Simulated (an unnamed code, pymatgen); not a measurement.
# Indexing a powder pattern

Radiation: neutrons of λ = 2.0775 Å. One phase. Its formula is Y3VC. Its calculated density is 4.75 g/cm³.

Simulated with pymatgen: kinematic powder neutron diffraction, constant wavelength, bound coherent scattering lengths of natural elements, Lorentz factor 1/(sin² θ cos θ), nuclear scattering alone; no thermal factor. Listed are lines of intensity 2 or more between 5° and 150°.

```
 2θ (°)   d (Å)      I
 24.656  4.8651   38.1
 43.408  2.8088   21.5
 50.558  2.4325   41.1
 57.035  2.1757   33.9
 74.300  1.7201   46.6
 79.664  1.6217   26.9
 90.167  1.4669   23.1
 95.399  1.4044   24.5
100.677  1.3493   17.9
117.309  1.2163   17.9
123.365  1.1800   37.0
137.081  1.1161   25.8
145.436  1.0879  100.0
```

**Task.** Index the lines, give the cell and say what the absences tell of the space group.

Take 1/d² = (2 sin θ/λ)² for each line. The values are whole multiples N of one number, 0.042250 Å⁻², so the metric is cubic with N = h² + k² + l².

```
 2θ (°)  1/d² (Å⁻²)   N       hkl  a = d√N (Å)
 24.656     0.04225   1       100       4.8652
 43.408     0.12675   3       111       4.8651
 50.558     0.16900   4       200       4.8650
 57.035     0.21125   5       210       4.8651
 74.300     0.33800   8       220       4.8651
 79.664     0.38025   9  221, 300       4.8650
 90.167     0.46474  11       311       4.8651
 95.399     0.50699  12       222       4.8651
100.677     0.54924  13       320       4.8651
117.309     0.67599  16       400       4.8651
123.365     0.71824  17  322, 410       4.8651
137.081     0.80274  19       331       4.8651
145.436     0.84499  20       420       4.8651
```

Cell: a = 4.8651 Å; volume 115.2 Å³.

In the true structure no condition holds for general hkl: the lattice is primitive. The space group sets no further condition on zones or rows. Absences alone leave P23, Pm-3, P432, P-43m and Pm-3m; intensities must choose among them.

Z = ρV/(1.6605 M) = 4.75 × 115.2/(1.6605 × 329.67) = 1.00, so Z = 1.

The pattern was computed from this structure, Y3VC, Pm-3m (no. 221):

```
site  atom    x    y    z
  3c     Y    0  1/2  1/2
  1a     V    0    0    0
  1b     C  1/2  1/2  1/2
```

A made-up structure: cell and coordinates come from a PBEsol relaxation of a made-up starting structure.

What the underlying runs cost (Y3VC), all on 4 threads of AMD EPYC 7B13 (Zen 3), shared host:

| program | run | level | atoms | k-mesh | cutoff | wall time |
| --- | --- | --- | --- | --- | --- | --- |
| pymatgen | neutron powder pattern | – | – | – | – | 1.6 s |
| unnamed code | cell relaxation | PBEsol, spin-polarised | 5 | 6×6×6 | 420 eV | 9.8 s |

[Logs are printed without paths, hosts, clocks, repeated set-up lines and the standing remarks that a program may print on its own settings, such as how far it seeks lower states.]

[A formula made up here can match a known compound.]
